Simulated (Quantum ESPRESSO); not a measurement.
# Bands by layer and vacuum level of the (110) face of bcc Mo (4-atom slab), part 3 of 5

How far below the vacuum do the levels of the (110) face of bcc Mo (4-atom slab) lie, and where along the normal do they sit?

Quantum ESPRESSO 7.5; DFT, PBEsol, plane waves, ultrasoft GBRV pseudopotentials, scalar-relativistic.

So far: The starting structure; Relaxation; Self-consistent run; Planar potential and vacuum level.

## (5) Projected DOS and spectra

projwfc.x splits the states by atom and shell, which the spectra need, since each shell has its own cross section.

projwfc.in

```
&projwfc
  prefix = 'pes'
  outdir = './tmp'
  filpdos = 'pes'
  ngauss = 0
  degauss = 0.01102
  DeltaE = 0.05
  Emin = -23.39
  Emax = 18.61
/
```

Run with:

```console
OMP_NUM_THREADS=1 mpirun -n 4 projwfc.x -in projwfc.in > projwfc.out
```

The program printed:

```text
[banner, memory and clock lines left out]
Program PROJWFC v.7.5 starts

          URL

     ./tmp/pes.save/

     IMPORTANT: XC functional enforced from input :
     Exchange-correlation= PBESOL
                           (   1   4  10   8   0   0   0)
     Any further DFT definition will be discarded
     Please, verify this is what you really want

     negative rho (up, down):  2.928E-03 0.000E+00

     Gaussian broadening (read from input): ngauss,degauss=   0    0.011020

     Calling projwave ....
     one sub-group per band group will be used

     linear algebra parallelized on   4 procs

  Problem Sizes
  natomwfc =           52
  nx       =           26
  nbnd     =           36
  nkstot   =           73
  npwx     =         1138
  nkb      =           72

     Atomic states used for projection
     (read from pseudopotential files):

     state #   1: atom   1 (Mo ), wfc  1 (l=0 m= 1)
     state #   2: atom   1 (Mo ), wfc  2 (l=1 m= 1)
     state #   3: atom   1 (Mo ), wfc  2 (l=1 m= 2)
     state #   4: atom   1 (Mo ), wfc  2 (l=1 m= 3)
     state #   5: atom   1 (Mo ), wfc  3 (l=2 m= 1)
     state #   6: atom   1 (Mo ), wfc  3 (l=2 m= 2)
     state #   7: atom   1 (Mo ), wfc  3 (l=2 m= 3)
     state #   8: atom   1 (Mo ), wfc  3 (l=2 m= 4)
     state #   9: atom   1 (Mo ), wfc  3 (l=2 m= 5)
     state #  10: atom   1 (Mo ), wfc  4 (l=0 m= 1)
     state #  11: atom   1 (Mo ), wfc  5 (l=1 m= 1)
     state #  12: atom   1 (Mo ), wfc  5 (l=1 m= 2)
     state #  13: atom   1 (Mo ), wfc  5 (l=1 m= 3)
     state #  14: atom   2 (Mo ), wfc  1 (l=0 m= 1)
     state #  15: atom   2 (Mo ), wfc  2 (l=1 m= 1)
     state #  16: atom   2 (Mo ), wfc  2 (l=1 m= 2)
[...]
state #  45: atom   4 (Mo ), wfc  3 (l=2 m= 2)
     state #  46: atom   4 (Mo ), wfc  3 (l=2 m= 3)
     state #  47: atom   4 (Mo ), wfc  3 (l=2 m= 4)
     state #  48: atom   4 (Mo ), wfc  3 (l=2 m= 5)
     state #  49: atom   4 (Mo ), wfc  4 (l=0 m= 1)
     state #  50: atom   4 (Mo ), wfc  5 (l=1 m= 1)
     state #  51: atom   4 (Mo ), wfc  5 (l=1 m= 2)
     state #  52: atom   4 (Mo ), wfc  5 (l=1 m= 3)

 k =   0.0000000000  0.0000000000  0.0000000000
==== e(   1) =   -54.64346 eV ====
     psi = 0.371*[#  14]+0.371*[#  27]+0.045*[#   1]+0.045*[#  40]+0.030*[#  11]
          +0.030*[#  50]+0.024*[#  10]+0.024*[#  49]+0.018*[#  23]+0.018*[#  36]
          +0.012*[#  24]+0.012*[#  37]
    |psi|^2 = 1.000
==== e(   2) =   -54.52884 eV ====
     psi = 0.323*[#  14]+0.323*[#  27]+0.080*[#  24]+0.080*[#  37]+0.077*[#   1]
          +0.077*[#  40]+0.012*[#  11]+0.012*[#  50]+0.004*[#  10]+0.004*[#  49]
          +0.003*[#  18]+0.003*[#  31]
    |psi|^2 = 1.000
==== e(   3) =   -54.29999 eV ====
     psi = 0.394*[#   1]+0.394*[#  40]+0.051*[#  24]+0.051*[#  37]+0.035*[#  14]
          +0.035*[#  27]+0.011*[#  23]+0.011*[#  36]+0.004*[#  11]+0.004*[#  50]
          +0.003*[#   5]+0.003*[#  44]+0.001*[#  18]+0.001*[#  31]
    |psi|^2 = 1.000
==== e(   4) =   -54.27968 eV ====
     psi = 0.350*[#   1]+0.350*[#  40]+0.106*[#  14]+0.106*[#  27]+0.018*[#  24]
          +0.018*[#  37]+0.009*[#  11]+0.009*[#  50]+0.007*[#  23]+0.007*[#  36]
          +0.005*[#  18]+0.005*[#  31]+0.004*[#   5]+0.004*[#  44]
    |psi|^2 = 1.000
==== e(   5) =   -29.28815 eV ====
     psi = 0.351*[#  15]+0.351*[#  28]+0.130*[#   2]+0.130*[#  41]+0.013*[#  24]
          +0.013*[#  37]+0.004*[#  11]+0.004*[#  50]+0.001*[#  10]+0.001*[#  49]

    |psi|^2 = 1.000
==== e(   6) =   -28.89898 eV ====
     psi = 0.297*[#   2]+0.297*[#  41]+0.181*[#  15]+0.181*[#  28]+0.010*[#  11]
          +0.010*[#  50]+0.007*[#  23]+0.007*[#  36]+0.003*[#  24]+0.003*[#  37]

    |psi|^2 = 1.000
==== e(   7) =   -28.37870 eV ====
     psi = 0.425*[#  16]+0.425*[#  29]+0.058*[#   3]+0.058*[#  42]+0.015*[#  25]
          +0.015*[#  38]+0.001*[#  12]+0.001*[#  51]
    |psi|^2 = 1.000
==== e(   8) =   -28.26051 eV ====
     psi = 0.359*[#   2]+0.359*[#  41]+0.125*[#  15]+0.125*[#  28]+0.008*[#  23]
          +0.008*[#  36]+0.003*[#  10]+0.003*[#  49]+0.002*[#  11]+0.002*[#  50]
          +0.001*[#  24]+0.001*[#  37]
    |psi|^2 = 1.000
==== e(   9) =   -28.19616 eV ====
     psi = 0.345*[#  16]+0.345*[#  29]+0.131*[#   3]+0.131*[#  42]+0.019*[#  25]
          +0.019*[#  38]+0.004*[#  12]+0.004*[#  51]
    |psi|^2 = 1.000
==== e(  10) =   -27.97632 eV ====
     psi = 0.479*[#  17]+0.479*[#  30]+0.020*[#  26]+0.020*[#  39]
    |psi|^2 = 1.000
==== e(  11) =   -27.97005 eV ====
     psi = 0.468*[#  17]+0.468*[#  30]+0.031*[#  26]+0.031*[#  39]
    |psi|^2 = 1.000
==== e(  12) =   -27.93426 eV ====
     psi = 0.297*[#  15]+0.297*[#  28]+0.186*[#   2]+0.186*[#  41]+0.010*[#  10]
          +0.010*[#  49]+0.005*[#  24]+0.005*[#  37]
    |psi|^2 = 1.000
==== e(  13) =   -27.84499 eV ====
     psi = 0.417*[#   3]+0.417*[#  42]+0.055*[#  16]+0.055*[#  29]+0.023*[#  12]
          +0.023*[#  51]+0.004*[#  25]+0.004*[#  38]
    |psi|^2 = 1.000
==== e(  14) =   -27.80112 eV ====
     psi = 0.344*[#   3]+0.344*[#  42]+0.124*[#  16]+0.124*[#  29]+0.021*[#  12]
          +0.021*[#  51]+0.012*[#  25]+0.012*[#  38]
    |psi|^2 = 1.000
==== e(  15) =   -27.71498 eV ====
     psi = 0.474*[#   4]+0.474*[#  43]+0.025*[#  13]+0.025*[#  52]
    |psi|^2 = 1.000
==== e(  16) =   -27.71498 eV ====
     psi = 0.474*[#   4]+0.474*[#  43]+0.025*[#  13]+0.025*[#  52]
    |psi|^2 = 1.000
[...]
psi = 0.276*[#  23]+0.276*[#  36]+0.113*[#  10]+0.113*[#  49]+0.052*[#  14]
          +0.052*[#  27]+0.030*[#  11]+0.030*[#  50]+0.012*[#   1]+0.012*[#  40]
          +0.009*[#  24]+0.009*[#  37]+0.003*[#   2]+0.003*[#  41]+0.003*[#  18]
          +0.003*[#  31]
[...]
psi = 0.117*[#  18]+0.117*[#  31]+0.108*[#  10]+0.108*[#  49]+0.105*[#  23]
          +0.105*[#  36]+0.103*[#  24]+0.103*[#  37]+0.025*[#  14]+0.025*[#  27]
          +0.022*[#   1]+0.022*[#  40]+0.010*[#  11]+0.010*[#  50]+0.006*[#  15]
          +0.006*[#  28]+0.003*[#   2]+0.003*[#  41]+0.001*[#   8]+0.001*[#  47]

[...]
psi = 0.186*[#  18]+0.186*[#  31]+0.146*[#   5]+0.146*[#  44]+0.113*[#  10]
          +0.113*[#  49]+0.023*[#  24]+0.023*[#  37]+0.016*[#   1]+0.016*[#  40]
          +0.007*[#  11]+0.007*[#  50]+0.004*[#  21]+0.004*[#  34]+0.004*[#  23]
          +0.004*[#  36]
[...]
psi = 0.178*[#   5]+0.178*[#  44]+0.122*[#  10]+0.122*[#  49]+0.085*[#  18]
          +0.085*[#  31]+0.067*[#  24]+0.067*[#  37]+0.017*[#   1]+0.017*[#  40]
          +0.010*[#  11]+0.010*[#  50]+0.010*[#  23]+0.010*[#  36]+0.005*[#  14]
          +0.005*[#  27]+0.005*[#  15]+0.005*[#  28]
[...]
psi = 0.392*[#  22]+0.392*[#  35]+0.107*[#   9]+0.107*[#  48]
[...]
+0.001*[#  17]+0.001*[#  30]
[...]
+0.013*[#  38]+0.001*[#  12]+0.001*[#  51]
[...]
+0.002*[#  11]+0.001*[#  24]+0.001*[#  37]+0.002*[#  50]
[...]
+0.017*[#  38]+0.003*[#  12]+0.003*[#  51]
[...]
psi = 0.478*[#  17]+0.478*[#  30]+0.019*[#  26]+0.019*[#  39]
[...]
+0.001*[#  10]+0.001*[#  49]
[...]
+0.021*[#  51]+0.004*[#  25]+0.004*[#  38]
[...]
+0.019*[#  51]+0.011*[#  25]+0.011*[#  38]
[...]
+0.003*[#  49]
[...]
+0.001*[#  10]+0.001*[#  49]
[...]
+0.001*[#  17]+0.001*[#  30]
[...]
+0.003*[#   2]+0.003*[#  41]+0.002*[#  20]+0.002*[#  33]
[...]
+0.001*[#  15]+0.001*[#  28]
[...]
+0.001*[#  20]+0.001*[#  33]+0.001*[#   8]+0.001*[#  47]
[...]
+0.002*[#  38]
[...]
+0.031*[#  32]+0.006*[#   6]+0.006*[#  45]
[...]
+0.003*[#  52]+0.001*[#   7]+0.001*[#  46]
[...]
+0.031*[#  48]+0.006*[#  22]+0.006*[#  35]
[...]
+0.001*[#  45]
[...]
+0.001*[#  28]
[...]
+0.002*[#  28]
[...]
+0.004*[#  35]
[...]
+0.002*[#   1]+0.002*[#  18]+0.002*[#  31]+0.002*[#  40]
[...]
+0.001*[#  50]
[...]
+0.002*[#  52]+0.002*[#  23]+0.002*[#  36]
[...]
+0.001*[#  28]
[...]
+0.003*[#   5]+0.003*[#  44]+0.002*[#  24]+0.002*[#  37]
[...]
k =   0.0000000000  0.1767766400  0.0000000000
[...]
+0.009*[#  24]+0.009*[#  37]+0.005*[#  10]+0.005*[#  49]
[...]
+0.002*[#  31]
[...]
+0.001*[#  49]
[...]
+0.003*[#  44]+0.002*[#  10]+0.002*[#  49]
[...]
+0.001*[#  20]+0.001*[#  33]
[...]
+0.002*[#  24]+0.002*[#  26]+0.002*[#  37]+0.002*[#  39]
[...]
+0.002*[#  37]+0.002*[#  50]
[...]
+0.001*[#  24]+0.001*[#  37]
[...]
+0.003*[#   7]+0.003*[#  46]+0.001*[#   4]+0.001*[#  43]
[...]
+0.002*[#  15]+0.002*[#  28]+0.001*[#  11]+0.001*[#  50]
[...]
+0.003*[#  25]+0.003*[#  38]
[...]
+0.001*[#  39]+0.001*[#  41]
[...]
k =   0.0000000000  0.2651649600  0.0000000000
[...]
+0.010*[#  11]+0.010*[#  50]+0.007*[#  23]+0.007*[#  36]
[...]
+0.004*[#  23]+0.004*[#  36]+0.002*[#  11]+0.002*[#  50]
[...]
+0.003*[#  11]+0.003*[#  50]+0.002*[#  24]+0.002*[#  37]
[...]
+0.002*[#  26]+0.002*[#  39]+0.001*[#  13]+0.001*[#  52]
[...]
k =   0.0000000000  0.3535532800  0.0000000000
[...]
k =   0.0000000000  0.4419416000  0.0000000000
[...]
k =   0.0000000000  0.5303299200  0.0000000000
[...]
k =   0.0000000000  0.6187182400  0.0000000000
[...]
k =   0.0000000000 -0.7071065600  0.0000000000
[...]
+0.002*[#   8]+0.002*[#  47]+0.001*[#   5]+0.001*[#  44]
[...]
psi = 0.371*[#  15]+0.371*[#  28]+0.127*[#   2]+0.127*[#  41]
[...]
+0.005*[#  10]+0.005*[#  49]+0.002*[#  23]+0.002*[#  36]
[...]
psi
[... cut ...]
.003*[#  12]
[...]
+0.002*[#  50]+0.002*[#  23]+0.002*[#  36]
[...]
k =   0.4375000000 -0.7513007200  0.0000000000
[...]
+0.001*[#  18]+0.001*[#  31]
[...]
+0.001*[#  48]+0.001*[#  12]+0.001*[#  51]
[...]
+0.002*[#  17]+0.002*[#  30]+0.001*[#   6]+0.001*[#  45]
[...]
+0.002*[#  39]
[...]
+0.002*[#  13]+0.002*[#  52]
[...]
+0.001*[#  42]
[...]
+0.002*[#  24]+0.001*[#  31]+0.002*[#  37]
[...]
+0.001*[#  30]+0.001*[#  45]
[...]
+0.003*[#  38]+0.001*[#  12]+0.001*[#  51]
[...]
+0.002*[#  26]+0.002*[#  39]+0.002*[#  42]
[...]
+0.001*[#   4]+0.001*[#  12]+0.001*[#  43]+0.001*[#  51]
[...]
+0.002*[#  49]
[...]
+0.001*[#  11]
[...]
+0.002*[#  40]
[...]
+0.003*[#  16]+0.003*[#  29]
[...]
+0.003*[#  38]
[...]
+0.002*[#  23]+0.002*[#  36]+0.001*[#  20]+0.001*[#  33]
[...]
+0.002*[#  26]+0.002*[#  39]+0.001*[#   4]+0.001*[#  43]
[...]
+0.002*[#  34]+0.001*[#   3]+0.001*[#  42]
[...]
+0.003*[#  10]+0.003*[#  49]
[...]
+0.006*[#  18]+0.006*[#  31]
[...]
+0.008*[#  19]+0.008*[#  32]+0.001*[#   6]+0.001*[#  45]
[...]
+0.006*[#   7]+0.006*[#  46]+0.003*[#   9]+0.003*[#  48]
[...]
k =  -0.5000000000  0.3535532800  0.0000000000
[...]
+0.002*[#  32]+0.001*[#  26]+0.001*[#  39]
[...]
+0.002*[#  32]+0.001*[#  26]+0.001*[#  39]
[...]
+0.002*[#  26]+0.002*[#  39]
    |psi|^2 = 1.000
==== e(   4) =   -54.19853 eV ====
     psi = 0.471*[#   1]+0.471*[#  40]+0.009*[#  10]+0.009*[#  49]+0.007*[#  25]
[...]
+0.002*[#  26]+0.002*[#  39]
    |psi|^2 = 1.000
==== e(   5) =   -29.34494 eV ====
     psi = 0.232*[#  16]+0.232*[#  29]+0.124*[#  17]+0.124*[#  30]+0.058*[#  15]
[...]
|psi|^2 = 1.000
==== e(   6) =   -29.34494 eV ====
     psi = 0.232*[#  16]+0.232*[#  29]+0.124*[#  17]+0.124*[#  30]+0.058*[#  15]
[...]
|psi|^2 = 1.000
==== e(   7) =   -29.01154 eV ====
     psi = 0.208*[#   3]+0.208*[#  42]+0.124*[#   4]+0.124*[#  43]+0.087*[#  15]
[...]
+0.003*[#  52]+0.002*[#  23]+0.002*[#  36]+0.001*[#  18]+0.001*[#  31]

    |psi|^2 = 1.000
==== e(   8) =   -29.01154 eV ====
     psi = 0.208*[#   3]+0.208*[#  42]+0.124*[#   4]+0.124*[#  43]+0.087*[#  15]
          +0.087*[#  28]+0.025*[#  16]+0.025*[#  29]+0.025*[#  17]+0.025*[#  30]
          +0.014*[#   2]+0.014*[#  41]+0.007*[#  12]+0.007*[#  51]+0.003*[#  13]
          +0.003*[#  52]+0.002*[#  23]+0.002*[#  36]+0.001*[#  18]+0.001*[#  31]

    |psi|^2 = 1.000
==== e(   9) =   -28.39092 eV ====
     psi = 0.263*[#   2]+0.263*[#  41]+0.118*[#  15]+0.118*[#  28]+0.058*[#   4]
          +0.058*[#  43]+0.038*[#  17]+0.038*[#  30]+0.012*[#   3]+0.012*[#  42]
          +0.003*[#  19]+0.003*[#  32]+0.002*[#  11]+0.002*[#  50]+0.002*[#  24]
          +0.002*[#  37]
    |psi|^2 = 1.000
==== e(  10) =   -28.39091 eV ====
     psi = 0.263*[#   2]+0.263*[#  41]+0.118*[#  15]+0.118*[#  28]+0.058*[#   4]
          +0.058*[#  43]+0.038*[#  17]+0.038*[#  30]+0.012*[#   3]+0.012*[#  42]
          +0.003*[#  19]+0.003*[#  32]+0.002*[#  11]+0.002*[#  50]+0.002*[#  24]
          +0.002*[#  37]
    |psi|^2 = 1.000
==== e(  11) =   -28.35317 eV ====
     psi = 0.178*[#  17]+0.178*[#  30]+0.156*[#  15]+0.156*[#  28]+0.073*[#   4]
          +0.073*[#  43]+0.063*[#   2]+0.063*[#  41]+0.011*[#
```

The job ended after 6.5 s (4 MPI ranks of Intel Xeon at 2.50GHz (Skylake/Cascade Lake), shared host; 21 s of CPU time).

Numbers from this step:

```yaml
zero_of_energy: Fermi level
share_of_occupied_states_in_no_projected_shell: 0.0028 of the occupied states in the window
dos_at_the_fermi_level: 3.644 states/eV/cell
```

The DOS has structure finer than the step of the table below, so its rows give means over 0.5 eV, whole bins alone (the curve runs from -8.67 to 1.33 eV). Peaks (eV: height): total -3.87: 6.25, -3.17: 6.53, -1.57: 6.14; Mo 4d -3.87: 4.88, -3.17: 6.08, -1.57: 5; Mo 5p -4.67: 0.611, -3.87: 0.794, -1.57: 0.900, 0.33: 0.749; Mo 5s -4.77: 0.676, -3.97: 0.613, -1.57: 0.214.

The DOS by E, zero at the Fermi level; means over each step; values in states/eV/cell:

| E (eV) | total | Mo 4d | Mo 5p | Mo 5s |
| --- | --- | --- | --- | --- |
| -7.5 | 2.9e-5 | 0 | 2.6e-6 | 2.6e-5 |
| -7.0 | 0.0603 | 4.1e-4 | 0.00859 | 0.0513 |
| -6.5 | 0.220 | 0.00248 | 0.0532 | 0.164 |
| -6.0 | 0.267 | 0.0107 | 0.0948 | 0.162 |
| -5.5 | 0.735 | 0.284 | 0.190 | 0.261 |
| -5.0 | 3.15 | 2.14 | 0.439 | 0.562 |
| -4.5 | 4.02 | 2.89 | 0.566 | 0.560 |
| -4.0 | 5.41 | 4.19 | 0.672 | 0.533 |
| -3.5 | 4.95 | 4.28 | 0.439 | 0.222 |
| -3.0 | 5.56 | 5.16 | 0.321 | 0.0706 |
| -2.5 | 4.85 | 4.34 | 0.395 | 0.0954 |
| -2.0 | 4.92 | 4.21 | 0.577 | 0.123 |
| -1.5 | 5.38 | 4.34 | 0.827 | 0.194 |
| -1.0 | 3.71 | 2.90 | 0.646 | 0.145 |
| -0.5 | 3.04 | 2.32 | 0.586 | 0.114 |
| 0.0 | 3.65 | 2.86 | 0.647 | 0.119 |
| 0.5 | 4.69 | 3.97 | 0.591 | 0.0908 |
| 1.0 | 5.60 | 4.97 | 0.514 | 0.0798 |

This run's widths, added to any smearing of the DOS itself: Gaussian 0.45 eV, Lorentzian 0.2 eV. Table of intensity by binding energy, zero at the Fermi level; values in % of the maximum within 13 eV:

| binding energy (eV) | 21.2 eV | 60 eV | 1253.6 eV | 1486.7 eV | 8047.8 eV |
| --- | --- | --- | --- | --- | --- |
| -1.0 | 1.89 | 2.09 | 1.87 | 1.87 | 1.79 |
| -0.5 | 4.73 | 5.29 | 4.68 | 4.69 | 4.43 |
| 0.0 | 28.4 | 31.9 | 28.0 | 28.0 | 26.3 |
| 0.5 | 50.1 | 57.2 | 49.3 | 49.4 | 47.3 |
| 1.0 | 63.7 | 72.4 | 62.7 | 62.8 | 59.9 |
| 1.5 | 86.2 | 96.4 | 85.0 | 85.1 | 78.8 |
| 2.0 | 88.6 | 96.0 | 87.5 | 87.5 | 76.1 |
| 2.5 | 90.0 | 96.1 | 88.8 | 88.7 | 73.6 |
| 3.0 | 98.5 | 99.5 | 98.3 | 98.2 | 80.1 |
| 3.5 | 89.5 | 90.3 | 90.4 | 90.6 | 86.2 |
| 4.0 | 81.1 | 83.3 | 83.2 | 83.8 | 99.2 |
| 4.5 | 58.9 | 56.8 | 62.4 | 63.1 | 88.3 |
| 5.0 | 40.3 | 37.8 | 43.8 | 44.5 | 72.1 |
| 5.5 | 11.8 | 11.3 | 13.7 | 14.1 | 32.6 |
| 6.0 | 3.03 | 3.18 | 4.12 | 4.37 | 17.1 |
| 6.5 | 1.58 | 1.80 | 2.47 | 2.68 | 13.5 |
| 7.0 | 1.02 | 1.12 | 1.39 | 1.48 | 5.99 |
| 7.5 | 0.731 | 0.754 | 0.801 | 0.817 | 1.57 |
| 8.0 | 0.565 | 0.579 | 0.597 | 0.605 | 0.921 |
| 8.5 | 0.453 | 0.465 | 0.473 | 0.479 | 0.670 |

Maxima picked by a test of local sharpness, so broad peaks and shoulders can be missing; peaks within 0.45 eV of a curve's cut are left out. Valence peaks, by row:

| photon energy (eV) | binding energy (eV) | height (% of the maximum within 13 eV) | main shell | its share (%) |
| --- | --- | --- | --- | --- |
| 21.2 | 3.1 | 100 | Mo 4d | 99.71 |
| 21.2 | 1.75 | 90.52 | Mo 4d | 99.4 |
| 60 | 3.1 | 100 | Mo 4d | 99.63 |
| 60 | 1.7 | 99.82 | Mo 4d | 99.42 |
| 1254 | 3.15 | 100 | Mo 4d | 98.61 |
| 1254 | 1.75 | 89.33 | Mo 4d | 97.52 |
| 1487 | 3.15 | 100 | Mo 4d | 98.34 |
| 1487 | 1.75 | 89.38 | Mo 4d | 97.05 |
| 8048 | 3.95 | 100 | Mo 4d | 57.57 |
| 8048 | 1.65 | 80.94 | Mo 4d | 75.15 |

Shapes are the site's partial DOS without matrix elements, which overweights lines from ligand s bands. The intensity, Mo L-beta2 by emission energy less the core level's binding energy, zero at the Fermi level; read off at these points:

| emission energy less the core level's binding energy (eV) | intensity, Mo L-beta2 (% of the unpolarised maximum) |
| --- | --- |
| -8.50 | 5.55 |
| -8.00 | 6.84 |
| -7.50 | 8.68 |
| -7.00 | 11.4 |
| -6.50 | 15.8 |
| -6.00 | 23.1 |
| -5.50 | 35.3 |
| -5.00 | 52.2 |
| -4.50 | 69.5 |
| -4.00 | 84.4 |
| -3.50 | 95.0 |
| -3.00 | 99.8 |
| -2.87 | 100.0 |
| -2.50 | 98.8 |
| -2.00 | 94.3 |
| -1.50 | 85.8 |
| -1.00 | 72.8 |
| -0.50 | 57.7 |
| 0.00 | 41.6 |
| 0.50 | 27.4 |
| 1.00 | 18.2 |

Shapes are the site's partial DOS without matrix elements, which overweights lines from ligand s bands. Emission peaks, by row:

| line | energy (eV) | height (%) |
| --- | --- | --- |
| Mo L-beta2 | -2.85 | 100 |

Recipe: projected DOS times atomic cross section and asymmetry factor (linear light, 10° from the polarisation), occupied states only, Fermi edge at 300 K, a Lorentzian width of 0.2 eV growing by 0 eV per eV of binding energy, and a resolution of 0.45 eV. Each atom is damped by exp[−depth/(λ cos θ)], θ = 60° from the normal, λ from the universal curve. Curves are cut 10 eV under the photon energy, above any shell that the free atom's threshold puts out of reach, or at the lower edge of the window: 8.7 eV at 21.2 eV, 8.7 eV at 60 eV, 8.7 eV at 1253.6 eV, 8.7 eV at 1486.7 eV and 8.7 eV at 8047.8 eV. Matrix elements of the solid and inelastic losses aren't modelled, nor non-dipole terms, which matter above 3 keV.

How the area divides among the shells (%):

| shell | 21.2 eV | 60 eV | 1253.6 eV | 1486.7 eV | 8047.8 eV |
| --- | --- | --- | --- | --- | --- |
| Mo 5p | 0.6 | 0.1 | 1.4 | 1.6 | 6.5 |
| Mo 5s | 0.1 | 0.9 | 2.4 | 2.8 | 30.0 |
| Mo 4d | 99.4 | 98.9 | 96.2 | 95.5 | 63.5 |

At the Fermi level the DOS is 3.64 states/eV a cell, and on the broadened curves Mo 4d holds 78 % of the total there.

(Part 3 of 5 ends here.)

[Logs are printed without paths, hosts, clocks, repeated set-up lines and the standing remarks that a program may print on its own settings, such as how far it seeks lower states.]

[Hosts, paths, dates, database ids (printed as entryN), source tags and the programs' standing remarks are cut or masked in the printed files.]

[Maps of the electrostatic potential energy from the unnamed code leave out the sawtooth potential of an applied field or a dipole correction, so their vacuum need not be flat; work functions include it.]
